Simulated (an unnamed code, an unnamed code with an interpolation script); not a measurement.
**Settings in Wannier-interpolated G0W0: Ba2CaMoO6 (Fm-3m)**

How do the Wannier model and the GW settings move the interpolated bands of Ba2CaMoO6 (Fm-3m)?

Calculated with the unnamed code; maximally localised Wannier functions, LDA, plane waves, PAW; PAW set soft_1.

## (1) Starting point

Symmetry: Fm-3m, No. 225, cubic system. The conventional cell has a = 8.380 Å, b = 8.380 Å, c = 8.380 Å, α = 90.00°, β = 90.00°, γ = 90.00°. Nearest to Ba lie 12 O at 2.97 Å. Ca has 6 O at 2.28 Å nearest. Nearest to Mo lie 6 O at 1.91 Å. Nearest to O lie 1 Mo at 1.91 Å and 1 Ca at 2.28 Å and 4 Ba at 2.97 Å. Farther neighbours and most contacts between anions are not listed.

The cell and positions come from the Crystallography Open Database and are kept as given unless a step says otherwise. Spin-orbit coupling is left out unless a step names it.

## (2) Wannier model on 8×8×8

Localised functions give a small Hamiltonian that interpolates between mesh points at no cost.

input.yaml

```yaml
crystal:
  lattice:
    - [0.0, 4.1900565, 4.1900565]
    - [4.1900565, 0.0, 4.1900565]
    - [4.1900565, 4.1900565, 0.0]
  atoms:
    - { symbol: Ba, position: [0.25, 0.25, 0.25] }
    - { symbol: Ba, position: [0.75, 0.75, 0.75] }
    - { symbol: Ca, position: [0.0, 0.0, 0.0] }
    - { symbol: Mo, position: [0.5, 0.5, 0.5] }
    - { symbol: O, position: [0.72814, 0.27186, 0.27186] }
    - { symbol: O, position: [0.27186, 0.72814, 0.27186] }
    - { symbol: O, position: [0.27186, 0.72814, 0.72814] }
    - { symbol: O, position: [0.72814, 0.27186, 0.72814] }
    - { symbol: O, position: [0.27186, 0.27186, 0.72814] }
    - { symbol: O, position: [0.72814, 0.72814, 0.27186] }
kpoints:
  mp_grid: { grid: [4, 4, 4] }
hamiltonian:
  xc: lda
  pseudopotentials: { kind: paw, paw: { folder: soft_1 }, xc_functional: pbe }
scf:
  occupations: { method: fixed }
  n_extra_bands: 78
output:
  wannier:
    kmesh: [8, 8, 8]
    projections: [{ species: Mo, l: d, shell: 4 }, { species: O, l: p, shell: 2 }]
    minimise: true
    write_hr: true
    seedname: w
    conv_tol: 1.0e-06
    max_iter: 20000
    stability_check: false
    disentanglement:
      window: [4.09, 17.09]
      frozen_window: [4.09, 13.21]
      conv_tol: 1.0e-08
```

Command:

```console
$ dft run input.yaml --threads 2 --pin off --max-ram 92160MiB --backend cuda --events-out ev --progress --plain --runs-dir out --devices 1 --max-vram 13GiB
```

Numbers of over 12 decimals in the logs are rounded to 6 here.

The program printed:

```text
scf.n_extra_bands = 78 over 40 filled bands (N_el = 80.0): the run solves 118 bands
GPUs: using 1 of 1 available (devices: 1).
Engine: dft, x86_64-unknown-linux-gnu
Pseudopotentials: kind: paw
Pseudopotential: Ba, paw, valence charge 10, recommended cutoff 420 eV (normal), soft_1/Ba.paw
Pseudopotential: Ca, paw, valence charge 10, recommended cutoff 420 eV (normal), soft_1/Ca.paw
Pseudopotential: Mo, paw, valence charge 14, recommended cutoff 420 eV (normal), soft_1/Mo.paw
Pseudopotential: O, paw, valence charge 6, recommended cutoff 420 eV (normal), soft_1/O.paw
Functional definition: SPW92
  exchange = slater_x
  correlation = pw_c
device memory: the entry about to start is reckoned to put 3.2 GiB on a device that reports 44.7 GiB free (of which the cap on the GPU budget leaves the run 13.0 GiB)
GPU FFT provider: cuFFT
GPU libraries: cuBLAS 13.8.2, cuFFT 12.4.0, cuSOLVER 12.3.4
Crystal: 10 atoms, lattice volume = 147.126 Å³
Basis set: ecut = 420 eV, 2891 PW (Γ)
Bands: 118, of which v1, the nominal top of the filled ones, is band 40 counted from 1 (39 counted from 0)
Symmetry: 48 space group operations
Space group: Fm-3m (ITA 225), of the structure as read, at distance tolerance 5.3e-5 Å
k-points: 8 of 64
Non-local potential: Ba, projectors of the file, l = 0: 3, l = 1: 2, l = 2: 2, l = 3: 2
Non-local potential: Ca, projectors of the file, l = 0: 3, l = 1: 2, l = 2: 2
Non-local potential: Mo, projectors of the file, l = 0: 3, l = 1: 2, l = 2: 2, l = 3: 1
Non-local potential: O, projectors of the file, l = 0: 2, l = 1: 2, l = 2: 1
PAW form: soft (Blöchl's): semilocal exchange-correlation on the pseudo side does not see the compensation charge
PAW frozen core: Ba, regenerated for the run's functional, and the local potential with it (the file was generated under x = pbe(κ = 0.804, μ = 0.219515), c = pbe(β = 0.066725))
PAW frozen core: Ca, regenerated for the run's functional, and the local potential with it (the file was generated under x = pbe(κ = 0.804, μ = 0.219515), c = pbe(β = 0.066725))
PAW frozen core: Mo, regenerated for the run's functional, and the local potential with it (the file was generated under x = pbe(κ = 0.804, μ = 0.219515), c = pbe(β = 0.066725))
PAW frozen core: O, regenerated for the run's functional, and the local potential with it (the file was generated under x = pbe(κ = 0.804, μ = 0.219515), c = pbe(β = 0.066725))
PAW one-centre angular grid: Ba, 194 points (default); XC on 64 Gauss nodes
PAW one-centre angular grid: Ca, 110 points (default); XC on 64 Gauss nodes
PAW one-centre angular grid: Mo, 590 points (default); XC on 64 Gauss nodes
PAW one-centre angular grid: O, 110 points (default); XC on 64 Gauss nodes
[...]
SCF iter   6: F=—  HF=-21519.556145 eV  |F-HF|=—  |Δ(HF+E_count)|=   6.23e-3  Δρ=1.53e-3  dr2=4.27e-3  ethr=6.32e-5  ⟨swp⟩=2.0  Hψ=527  notcnv=0  defer=603
SCF iter   7: F=—  HF=-21519.555572 eV  |F-HF|=—  |Δ(HF+E_count)|=   5.72e-4  Δρ=1.22e-4  dr2=2.44e-5  ethr=5.34e-6  ⟨swp⟩=2.0  Hψ=527  notcnv=0  defer=603
SCF iter   8: F=—  HF=-21519.555385 eV  |F-HF|=—  |Δ(HF+E_count)|=   1.88e-4  Δρ=5.17e-5  dr2=5.75e-6  ethr=3.05e-8  ⟨swp⟩=2.0  Hψ=558  notcnv=0  defer=590
SCF iter   9: F=—  HF=-21519.555384 eV  |F-HF|=—  |Δ(HF+E_count)|=   8.63e-7  Δρ=1.42e-5  dr2=4.15e-7  ethr=7.19e-9  ⟨swp⟩=2.0  Hψ=426  notcnv=0  defer=591
SCF iter  10: F=-21519.555384 eV  HF=-21519.555384 eV  |F-HF|=1.25e-9  |Δ(HF+E_count)|=   1.03e-7  Δρ=9.12e-7  dr2=1.58e-9  ethr=1.25e-10  ⟨swp⟩=14.4  Hψ=7792  notcnv=0
SCF 1 converged in 10 iterations: F = -21519.555384 eV  dr2 = 1.58e-9
[...]
device memory: the entry about to start is reckoned to put 3.8 GiB (of the 3.9 GiB reckoned in all, the device holds 0.1 GiB already) on a device that reports 50.1 GiB free (of which the cap on the GPU budget leaves the run 13.0 GiB)
NSCF: frozen V_eff on 8 k-points
[...]
device memory: the entry about to start is reckoned to put 2.9 GiB on a device that reports 50.2 GiB free (of which the cap on the GPU budget leaves the run 13.0 GiB)
NSCF: frozen V_eff on 32 k-points
the Wannier pass solved 32 of the 512 points of its mesh, and has the states at the others by symmetry: states obtained by the crystal's operations at points that were solved too leave a residual of 3.80e-13 eV (read by the count's bands and the next), within 5.56e-6 eV
SCF converged after 10 iterations
Free energy (F): -21519.555384 eV
Harris-Foulkes:  -21519.555384 eV  (|F-HF|=1.25e-9)
Internal energy: -21519.555384 eV  (E = F + TS)
E sigma→0 (E₀):  -21519.555384 eV
Fermi energy:    8.773605 eV
--- Per-component energies (eV) ---
  E_band       = -305.313251
  E_kinetic    = 2000.772139
  E_local      = -4724.223333  (includes V_loc(G=0)·N_el)
  E_nonlocal   = 757.781162
  E_hartree    = 1713.926405
  E_xc         = -1120.605627
  E_vxc        = -1182.297485  (∫ρ·V_xc dr)
  E_paw        = -14883.269052  (= ΣΔE_a)
  E_vpaw       = -585.204661  (= ΣTr[D̂ρ^β])
  E_aug_tail   = 0.004744  (compensation charges beyond the density's cutoff)
  E_ewald      = -5265.844372
  E_core_change = 1.902550  (= ΣΔE_core)
  E_smearing   = -0.000000  (= −TS)
  E_closure    = -0.000000  (closes the sum)
  Σ components = -21519.555384   (vs F -21519.555384, Δ=0.00e0)
--- Band table (eV; the first three rows and the last of 8) ---
  k-point 0: bands = [... 36 lower, 8.4512, 8.7736, 8.7736, 8.7736, 11.3150, 11.3150, 11.3150, 13.3095, ... 74 higher]
  k-point 1: bands = [... 36 lower, 8.2006, 8.5533, 8.5533, 8.6431, 11.4443, 11.5483, 11.5483, 13.9951, ... 74 higher]
  k-point 2: bands = [... 36 lower, 7.9932, 8.3132, 8.3132, 8.4650, 11.6228, 11.7317, 11.7317, 15.0200, ... 74 higher]
  k-point 7: bands = [... 36 lower, 7.9356, 7.9356, 8.4043, 8.4043, 11.5536, 11.5536, 12.1046, 15.2386, ... 74 higher]
Wannier search: line search 1 of at most 20000: gauge-dependent spread (as the search counts it) 1.4792107 Å², largest recent change 1.2e-1 Å² against conv_tol 1.0e-6 Å², 0 stops escaped
```

It took 24 s on 1 × NVIDIA H100 80GB HBM3 (shared by 6 runs) with 2 threads of AMD EPYC 7R13 (Zen 3), shared host; peak memory 2 GiB; 28 s of CPU time.

Reading the cycles: dr2 is the Hartree energy of the density residual (eV), the measure of convergence; HF is the Harris–Foulkes estimate of the energy, which meets the free energy F at convergence.

Numbers from this step:

| Item | Value |
| --- | --- |
| gauge-invariant spread | 43.08 Å² |
| diagonal spread | 0.003948 Å² |
| off-diagonal spread | 1.219 Å² |
| total spread | 44.31 Å² |
| least projectability | 0.1318 |
| localisation steps | 64 |
| disentanglement steps | 271 |
| r.m.s. interpolation error | 1.83e-4 eV |
| r.m.s. error near the gap | 1.98e-4 eV |

Near the gap the model misses directly solved bands by 0.2 meV r.m.s. and by 1 meV at most in the window tested. This tests the starting bands, not the corrections carried with them.

## (3) Wannier model on 4×4×4

Edit input.yaml of step 2 so:

```diff
@@ -26,3 +26,3 @@
   wannier:
-    kmesh: [8, 8, 8]
+    kmesh: [4, 4, 4]
     projections: [{ species: Mo, l: d, shell: 4 }, { species: O, l: p, shell: 2 }]
```

The program printed:

```text
[...]
GPUs: using 1 of 1 available (devices: 1).
[...]
GPU FFT provider: cuFFT
GPU libraries: cuBLAS 13.8.2, cuFFT 12.4.0, cuSOLVER 12.3.4
Crystal: 10 atoms, lattice volume = 147.126 Å³
Basis set: ecut = 420 eV, 2891 PW (Γ)
Bands: 118, of which v1, the nominal top of the filled ones, is band 40 counted from 1 (39 counted from 0)
Symmetry: 48 space group operations
[...]
k-points: 8 of 64
[...]
GPU buffer pool allocated for 64000 grid points (all kernels)
[...]
SCF iter   1: F=—  HF=-21531.401555 eV  |F-HF|=—  |Δ(HF+E_count)|=         —  Δρ=1.06e-1  dr2=4.75e1  ethr=3.10e-3  ⟨swp⟩=5.8  Hψ=3605  notcnv=0  defer=600
[...]
SCF iter  10: F=-21519.555384 eV  HF=-21519.555384 eV  |F-HF|=1.25e-9  |Δ(HF+E_count)|=   1.03e-7  Δρ=9.12e-7  dr2=1.58e-9  ethr=1.25e-10  ⟨swp⟩=14.4  Hψ=7792  notcnv=0
SCF 1 converged in 10 iterations: F = -21519.555384 eV  dr2 = 1.58e-9
[...]
NSCF: frozen V_eff on 8 k-points
[...]
SCF converged after 10 iterations
Free energy (F): -21519.555384 eV
[...]
Internal energy: -21519.555384 eV  (E = F + TS)
E sigma→0 (E₀):  -21519.555384 eV
Fermi energy:    8.773605 eV
[...]
--- Band table (eV; the first three rows and the last of 8) ---
  k-point 0: bands = [... 36 lower, 8.4512, 8.7736, 8.7736, 8.7736, 11.3150, 11.3150, 11.3150, 13.3095, ... 74 higher]
  k-point 1: bands = [... 36 lower, 8.2006, 8.5533, 8.5533, 8.6431, 11.4443, 11.5483, 11.5483, 13.9951, ... 74 higher]
  k-point 2: bands = [... 36 lower, 7.9932, 8.3132, 8.3132, 8.4650, 11.6228, 11.7317, 11.7317, 15.0200, ... 74 higher]
  k-point 7: bands = [... 36 lower, 7.9356, 7.9356, 8.4043, 8.4043, 11.5536, 11.5536, 12.1046, 15.2386, ... 74 higher]
[...]
```

Run time: 11 s. Hardware: 1 × NVIDIA H100 80GB HBM3 (shared by 6 runs) with 2 threads; peak memory 1.1 GiB; 10 s of CPU time.

This step gave:

```
gauge-invariant spread     : 38.91 Å²
diagonal spread            : 0.003039 Å²
off-diagonal spread        : 2.040 Å²
total spread               : 40.95 Å²
least projectability       : 0.1308
localisation steps         : 22
disentanglement steps      : 53
r.m.s. interpolation error : 0.002916 eV
r.m.s. error near the gap  : 0.003030 eV
```

Near the gap the model misses directly solved bands by 3.0 meV r.m.s. and by 17 meV at most in the window tested. This tests the starting bands, not the corrections carried with them.

Frozen up to 4.44 eV; above it the model need not follow the bands. The electronic bands at the labelled points (eV, zero at the valence-band top; v1 is the highest filled band, c1 the lowest empty one):

| point | v4 | v3 | v2 | v1 | c1 | c2 | c3 | c4 |
| --- | --- | --- | --- | --- | --- | --- | --- | --- |
| Γ | -0.32 | 0.00 | 0.00 | 0.00 | 2.54 | 2.54 | 2.54 | 7.05 |
| halfway | -0.51 | -0.34 | -0.34 | -0.02 | 2.32 | 3.02 | 3.02 | 7.07 |
| X | -1.00 | -0.53 | -0.53 | -0.05 | 2.14 | 3.34 | 3.34 | 6.38 |
| halfway | -0.92 | -0.65 | -0.60 | -0.08 | 2.24 | 3.29 | 3.31 | 6.47 |
| U | -0.77 | -0.76 | -0.73 | -0.18 | 2.49 | 3.16 | 3.22 | 6.67 |
| jump to K | -0.77 | -0.76 | -0.73 | -0.18 | 2.49 | 3.16 | 3.22 | 6.67 |
| halfway | -0.55 | -0.32 | -0.28 | -0.19 | 2.69 | 2.83 | 2.90 | 7.03 |
| Γ | -0.32 | 0.00 | 0.00 | 0.00 | 2.54 | 2.54 | 2.54 | 7.05 |
| halfway | -0.57 | -0.22 | -0.22 | -0.13 | 2.67 | 2.77 | 2.77 | 7.22 |
| L | -0.78 | -0.46 | -0.46 | -0.31 | 2.85 | 2.96 | 2.96 | 7.36 |
| halfway | -0.80 | -0.66 | -0.40 | -0.35 | 2.83 | 2.86 | 3.14 | 7.01 |
| W | -0.84 | -0.84 | -0.37 | -0.37 | 2.78 | 2.78 | 3.33 | 6.61 |
| halfway | -0.75 | -0.75 | -0.63 | -0.13 | 2.34 | 3.18 | 3.33 | 6.50 |
| X | -1.00 | -0.53 | -0.53 | -0.05 | 2.14 | 3.34 | 3.34 | 6.38 |

The same for Kohn-Sham, solved directly:

| point | v4 | v3 | v2 | v1 | c1 | c2 | c3 | c4 |
| --- | --- | --- | --- | --- | --- | --- | --- | --- |
| Γ | -0.32 | 0.00 | 0.00 | 0.00 | 2.54 | 2.54 | 2.54 | 4.54 |
| X | -1.00 | -0.53 | -0.53 | -0.05 | 2.14 | 3.34 | 3.34 | 6.03 |
| U | -0.77 | -0.76 | -0.72 | -0.18 | 2.49 | 3.16 | 3.22 | 6.30 |
| K | -0.77 | -0.76 | -0.72 | -0.18 | 2.49 | 3.16 | 3.22 | 6.30 |
| Γ | -0.32 | 0.00 | 0.00 | 0.00 | 2.54 | 2.54 | 2.54 | 4.54 |
| L | -0.78 | -0.46 | -0.46 | -0.31 | 2.85 | 2.96 | 2.96 | 6.25 |
| W | -0.84 | -0.84 | -0.37 | -0.37 | 2.78 | 2.78 | 3.33 | 6.47 |
| X | -1.00 | -0.53 | -0.53 | -0.05 | 2.14 | 3.34 | 3.34 | 6.03 |

## (4) A faulty Wannier input

Edit input.yaml of step 3 so:

```diff
@@ -34,5 +34,2 @@
     stability_check: false
-    disentanglement:
-      window: [4.09, 17.09]
-      frozen_window: [4.09, 13.21]
-      conv_tol: 1.0e-08
+    disentanglement: { window: [4.09, 17.09] }
```

The program printed:

```text
[...]
GPUs: using 1 of 1 available (devices: 1).
[...]
GPU FFT provider: cuFFT
GPU libraries: cuBLAS 13.8.2, cuFFT 12.4.0, cuSOLVER 12.3.4
Crystal: 10 atoms, lattice volume = 147.126 Å³
Basis set: ecut = 420 eV, 2891 PW (Γ)
Bands: 118, of which v1, the nominal top of the filled ones, is band 40 counted from 1 (39 counted from 0)
Symmetry: 48 space group operations
[...]
k-points: 8 of 64
[...]
GPU buffer pool allocated for 64000 grid points (all kernels)
[...]
SCF iter   1: F=—  HF=-21531.401555 eV  |F-HF|=—  |Δ(HF+E_count)|=         —  Δρ=1.06e-1  dr2=4.75e1  ethr=3.10e-3  ⟨swp⟩=5.8  Hψ=3605  notcnv=0  defer=600
[...]
SCF iter  10: F=-21519.555384 eV  HF=-21519.555384 eV  |F-HF|=1.25e-9  |Δ(HF+E_count)|=   1.03e-7  Δρ=9.12e-7  dr2=1.58e-9  ethr=1.25e-10  ⟨swp⟩=14.4  Hψ=7792  notcnv=0
SCF 1 converged in 10 iterations: F = -21519.555384 eV  dr2 = 1.58e-9
[...]
SCF converged after 10 iterations
Free energy (F): -21519.555384 eV
[...]
Internal energy: -21519.555384 eV  (E = F + TS)
E sigma→0 (E₀):  -21519.555384 eV
Fermi energy:    8.773605 eV
[...]
--- Band table (eV; the first three rows and the last of 8) ---
  k-point 0: bands = [... 36 lower, 8.4512, 8.7736, 8.7736, 8.7736, 11.3150, 11.3150, 11.3150, 13.3095, ... 74 higher]
  k-point 1: bands = [... 36 lower, 8.2006, 8.5533, 8.5533, 8.6431, 11.4443, 11.5483, 11.5483, 13.9951, ... 74 higher]
  k-point 2: bands = [... 36 lower, 7.9932, 8.3132, 8.3132, 8.4650, 11.6228, 11.7317, 11.7317, 15.0200, ... 74 higher]
  k-point 7: bands = [... 36 lower, 7.9356, 7.9356, 8.4043, 8.4043, 11.5536, 11.5536, 12.1046, 15.2386, ... 74 higher]
[...]
```

It took 14 s on 1 × NVIDIA H100 80GB HBM3 (shared by 6 runs) with 2 threads; peak memory 1.1 GiB.

Numbers from this step:

```yaml
gauge_invariant_spread: 34.53 Å²
diagonal_spread: 0.004092 Å²
off_diagonal_spread: 1.619 Å²
total_spread: 36.16 Å²
least_projectability: 0.1292
localisation_steps: 22
disentanglement_steps: 118
r_m_s_interpolation_error: 0.1905 eV
r_m_s_error_near_the_gap: 0.2303 eV
```

No frozen window. The electronic bands at the labelled points (eV, zero at the valence-band top; v1 is the highest filled band, c1 the lowest empty one):

| point | v4 | v3 | v2 | v1 | c1 | c2 | c3 | c4 |
| --- | --- | --- | --- | --- | --- | --- | --- | --- |
| Γ | -0.27 | 0.00 | 0.00 | 0.00 | 3.00 | 3.00 | 3.00 | 7.09 |
| halfway | -0.50 | -0.14 | -0.14 | -0.02 | 2.81 | 3.17 | 3.17 | 7.08 |
| X | -0.53 | -0.53 | -0.53 | -0.05 | 2.80 | 3.34 | 3.34 | 6.39 |
| halfway | -0.59 | -0.51 | -0.50 | -0.07 | 2.84 | 3.30 | 3.33 | 6.47 |
| U | -0.70 | -0.44 | -0.42 | -0.15 | 2.93 | 3.21 | 3.31 | 6.67 |
| jump to K | -0.70 | -0.44 | -0.42 | -0.15 | 2.93 | 3.21 | 3.31 | 6.67 |
| halfway | -0.51 | -0.27 | -0.16 | -0.11 | 2.98 | 3.06 | 3.10 | 7.01 |
| Γ | -0.27 | 0.00 | 0.00 | 0.00 | 3.00 | 3.00 | 3.00 | 7.09 |
| halfway | -0.56 | -0.14 | -0.14 | -0.13 | 2.97 | 3.04 | 3.04 | 7.23 |
| L | -0.78 | -0.45 | -0.45 | -0.31 | 2.85 | 3.16 | 3.16 | 7.38 |
| halfway | -0.76 | -0.40 | -0.31 | -0.28 | 2.97 | 3.12 | 3.25 | 7.02 |
| W | -0.74 | -0.52 | -0.26 | -0.26 | 3.06 | 3.06 | 3.34 | 6.62 |
| halfway | -0.58 | -0.52 | -0.44 | -0.10 | 2.87 | 3.25 | 3.34 | 6.51 |
| X | -0.53 | -0.53 | -0.53 | -0.05 | 2.80 | 3.34 | 3.34 | 6.39 |

The same for Kohn-Sham, solved directly:

(Unchanged from step 3.)

The fault put into this input: nothing frozen.

## (5) G0W0: 4×4×4 mesh, 613 empty bands, screening to 150 eV, PAW set soft_1 files

Now the one-shot GW correction: screening in the RPA, then the self-energy of the levels asked for.

This step: G0W0 on LDA, plane waves, PAW; PAW set soft_1.

input.yaml, the sections that differ from step 4:

```yaml
scf:
  occupations: { method: fixed }
gw:
  n_empty_bands: 613
  ecut_chi: 150.0
  qp_bands: [v18, c3]
  screening: { model: contour_deformation }
# crystal, kpoints, hamiltonian: as in step 4
# output: removed
```

The program printed:

```text
GPUs: using 1 of 1 available (devices: 1).
[...]
GPU FFT provider: cuFFT
GPU libraries: cuBLAS 13.8.2, cuFFT 12.4.0, cuSOLVER 12.3.4
Crystal: 10 atoms, lattice volume = 147.126 Å³
Basis set: ecut = 420 eV, 2891 PW (Γ)
Bands: 50, of which v1, the nominal top of the filled ones, is band 40 counted from 1 (39 counted from 0)
Symmetry: 48 space group operations
[...]
k-points: 8 of 64
[...]
7    27      5.0412   -23.1236     4.5738   -18.4220  0.5454     4.9066     4.9133  root ?
[...]
7    40      8.4043   -24.8079     4.3815   -20.0082  0.7182     7.9824     7.9861  root
     7    41     11.5536   -15.1601    -4.6102   -20.9621  0.7601    12.7686    12.7454  root
     7    42     11.5536   -15.1601    -4.6102   -20.9621  0.7601    12.7686    12.7454  root
     7    43     12.1046   -16.5064    -4.8117   -22.5593  0.7422    13.3786    13.3458  root
[key lines of the parts left out:]
SCF converged after 10 iterations
Free energy (F): -21519.555384 eV
Fermi energy:    8.773608 eV
```

Wall time 46 s (1 × NVIDIA H100 80GB HBM3 (shared by 6 runs) with 2 threads); peak memory 1.8 GiB; 65 s of CPU time.

The G0W0 gap on the mesh is 3.705 eV.

[end of part 1 of 2]

[Paths, hosts, dates, memory and timing lines, banners, echoed tables and standing remarks are left out of the program output.]

[Logs are printed without paths, hosts, clocks, repeated set-up lines and the standing remarks that a program may print on its own settings, such as how far it seeks lower states.]

[Runs of the session that timed out or met a known fault of the program may be left out.]

[Hosts, paths, dates, database ids (printed as entryN), source tags and the programs' standing remarks are cut or masked in the printed files.]
